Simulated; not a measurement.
**Simulated STM of Pt(310)**

The cell holds 15 atoms: 15 Pt. Its edges and angles: a = 3.920 Å, b = 6.198 Å, c = 25.677 Å, α = 90.0°, β = 90.0°, γ = 90.0°. Vacuum lies along c.

- method: plane-wave DFT, PBEsol, built-in PAW; Tersoff-Hamann images (and 1 further level or step)
- program: unnamed code
- settings of one run: cutoff 420 eV, 16×10×1 k-mesh, Fermi-Dirac occupations, smearing width 0.05 eV, surface Pt(310), biases (-0.05, -0.4, -1.2, 0.05, 0.4, 1.2) V, heights (3, 5) Å, PAW set soft 2
- cost: 4 runs, 6 min in all on 4 threads of Intel Xeon Platinum 8559C (Emerald Rapids), shared host (the runs of this entry)
- notes: The program’s warnings: published levels not confirmed and xc potential rough in thin density. Windows of 0.1 eV or less hold few states of the mesh, so their images are sensitive to sampling. The in-plane cell was held at the value typed in, not relaxed. Spin-orbit coupling is left out, which matters for the bands of elements this heavy.
- work function: 5.48 eV
- filled states, sample bias -0.05 V, setpoint the mean density at 3 Å: corrugation 1.1 Å, highest over Pt
- filled states, sample bias -0.05 V, setpoint the mean density at 5 Å: corrugation 0.70 Å, highest over Pt
- filled states, sample bias -0.4 V, setpoint the mean density at 3 Å: corrugation 0.95 Å, highest over Pt
- filled states, sample bias -0.4 V, setpoint the mean density at 5 Å: corrugation 0.51 Å, highest over Pt
- filled states, sample bias -1.2 V, setpoint the mean density at 3 Å: corrugation 0.92 Å, highest over Pt
- filled states, sample bias -1.2 V, setpoint the mean density at 5 Å: corrugation 0.49 Å, highest over Pt
- empty states, sample bias +0.05 V, setpoint the mean density at 3 Å: corrugation 0.95 Å, highest over Pt
- empty states, sample bias +0.05 V, setpoint the mean density at 5 Å: corrugation 0.52 Å, highest over Pt
- empty states, sample bias +0.4 V, setpoint the mean density at 3 Å: corrugation 0.91 Å, highest over Pt
- empty states, sample bias +0.4 V, setpoint the mean density at 5 Å: corrugation 0.45 Å, highest over Pt
- empty states, sample bias +1.2 V, setpoint the mean density at 3 Å: corrugation 0.90 Å, highest over Pt
- empty states, sample bias +1.2 V, setpoint the mean density at 5 Å: corrugation 0.51 Å, highest over Pt

The bright spots lie over Pt in the filled states and over Pt in the empty states, with corrugations from 0.45 to 1.1 Å. Between 3 and 5 Å the density falls as exp(−2κz) with κ from 1.20 to 1.36 Å⁻¹, so the current drops by a factor of 11 to 15 per ångström.

[Hosts, paths, dates, database ids (printed as entryN), source tags and the programs' standing remarks are cut or masked in the printed files.]
